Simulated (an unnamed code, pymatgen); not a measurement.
# Diffraction from FeCo2 with strain component yz (engineering shear)

```cif
data_sample
_cell_length_a 2.46321
_cell_length_b 2.46321
_cell_length_c 6.07485
_cell_angle_alpha 90.0000
_cell_angle_beta 90.0000
_cell_angle_gamma 120.0000
_space_group_name_H-M_alt 'P-3m1'
_space_group_IT_number 164
loop_
_space_group_symop_operation_xyz
  'x,y,z'
  '-x,-y,-z'
  '-y,x-y,z'
  'y,-x+y,-z'
  '-x+y,-x,z'
  'x-y,x,-z'
  'y,x,-z'
  '-y,-x,z'
  'x-y,-y,-z'
  '-x+y,y,z'
  '-x,-x+y,-z'
  'x,x-y,z'
loop_
_atom_site_label
_atom_site_type_symbol
_atom_site_fract_x
_atom_site_fract_y
_atom_site_fract_z
_atom_site_occupancy
  Co1 Co 0.666667 0.333333 0.33710 1
  Fe1 Fe 0.000000 0.000000 0.000000 1
```

The structure is made up (other elements in a known structure type) and was relaxed with DFT (PBEsol) in that symmetry; it need not be stable.

Calculated pattern (pymatgen): kinematic powder X-ray diffraction, neutral independent atoms without anomalous dispersion, Lorentz-polarisation factor of an unpolarised beam without monochromator, no thermal factor. In this Laue class inequivalent planes fall at the same angle; a line is named by one strong member, which may differ between radiations.

Radiation: X-rays of λ = 0.6887 Å; lines of intensity 1 or more. The frame has x along a, y in the ab plane and z along c*. The series: strain component yz (engineering shear), fractional coordinates held.

Lines within 0.002° are merged and each list is scaled to its strongest, cut at its first lines and, in the strained lists, at 1. Unstrained pattern:

| 2θ (°) | d (Å) | I | hkl |
| --- | --- | --- | --- |
| 19.582 | 2.0249 | 33.8 | 003 |
| 19.702 | 2.0127 | 100.0 | 101 |
| 22.753 | 1.7457 | 64.6 | 012 |
| 32.321 | 1.2372 | 19.9 | 104 |
| 32.472 | 1.2316 | 19.6 | 110 |
| 38.073 | 1.0557 | 10.8 | 015 |
| 38.204 | 1.0523 | 21.3 | 113 |
| 38.269 | 1.0505 | 10.6 | 021 |
| 39.767 | 1.0125 | 3.0 | 006 |

Strain +0.005: cell a = 2.4632 Å, b = 2.4632 Å, c = 6.0749 Å, α = 89.75°, β = 90.00°, γ = 120.00°; space group C2/m.

| 2θ (°) | I | hkl |
| --- | --- | --- |
| 19.582 | 50.6 | 003 |
| 19.687 | 100.0 | 1 -1 -1, 101 |
| 19.733 | 49.7 | 0 1 -1 |
| 22.699 | 32.4 | 012 |
| 22.780 | 64.1 | 1 -1 2, 1 0 -2 |
| 32.282 | 19.9 | 1 -1 -4, 104 |
| 32.400 | 9.8 | 0 1 -4 |
| 32.472 | 29.4 | 2 -1 0, 1 -2 0, 110 |
| 37.988 | 5.4 | 015 |
| 38.116 | 10.7 | 1 -1 5, 1 0 -5 |
| 38.128 | 10.7 | 1 -2 -3, 113 |
| 38.204 | 10.6 | 2 -1 3 |
| 38.235 | 5.3 | 021 |
| 38.280 | 10.6 | 1 -2 3, 1 1 -3 |
| 38.286 | 10.6 | 2 -2 1, 2 0 -1 |
| 39.767 | 4.5 | 006 |
| 39.986 | 8.9 | 2 -2 -2, 202 |

Strain +0.02: cell a = 2.4632 Å, b = 2.4633 Å, c = 6.0751 Å, α = 89.01°, β = 90.00°, γ = 120.00°; space group C2/m.

```
2θ (°)      I              hkl
19.585   50.3              003
19.641  100.0     1 -1 -1, 101
19.829   48.6           0 1 -1
22.539   32.9              012
22.863   62.9   1 -1 2, 1 0 -2
32.168   20.0     1 -1 -4, 104
32.472    9.7           2 -1 0
32.476   19.5      1 -2 0, 110
32.639    9.5           0 1 -4
37.737    5.5              015
37.902   10.9     1 -2 -3, 113
38.139    5.3              021
38.205   10.6  2 -1 3, 2 -1 -3
38.247   10.4   1 -1 5, 1 0 -5
38.338   10.4   2 -2 1, 2 0 -1
38.513   10.2   1 -2 3, 1 1 -3
39.773    4.5              006
39.890    8.9     2 -2 -2, 202
```

At strain +0.02, 101 at 19.702° splits into 19.641° (1 -1 -1+101) and 19.829° (0 1 -1); 012 at 22.753° splits into 22.539° (012) and 22.863° (1 -1 2+1 0 -2); 003 at 19.582° hardly moves; 113 at 38.204° splits into 37.902° (1 -2 -3+113), 38.205° (2 -1 3+2 -1 -3) and 38.513° (1 -2 3+1 1 -3). The symmetry falls from P-3m1 to C2/m. A line shifts by Δ(2θ) = −2 tan θ Δd/d, more at high angle for equal Δd/d.

Q: Which strain, of the same component and sign, gives the pattern below?

```
2θ (°)      I
19.583   50.5
19.671  100.0
19.765   49.3
22.645   32.6
22.808   63.7
32.244   19.9
32.472   29.3
32.479    9.7
37.904    5.4
38.052   10.8
38.159   10.6
38.203   15.9
38.303   10.5
38.357   10.4
39.768    4.5
39.954    8.9
```

The line 015 stands at 37.988° for +0.005 and 37.737° for +0.02. Here it is at 37.904°, which interpolates to +0.0100. Strain +0.01; cell a = 2.4632 Å, b = 2.4632 Å, c = 6.0749 Å, α = 89.50°, β = 90.00°, γ = 120.00°.

Measured cost of this study's runs, whether or not they are used above (FeCo2), all on 4 threads of Arm Neoverse V1, shared host:

| program | run | level | atoms | k-mesh | cutoff | runs | wall time |
| --- | --- | --- | --- | --- | --- | --- | --- |
| pymatgen | X-ray powder pattern | – | – | – | – | 4 | 1.5 to 1.6 s each |
| unnamed code | cell relaxation | PBEsol, spin-polarised | 3 | 12×12×5 | 420 eV | 1 | 37 s |

[Logs are printed without paths, hosts, clocks, repeated set-up lines and the standing remarks that a program may print on its own settings, such as how far it seeks lower states.]

[A formula made up here can match a known compound.]
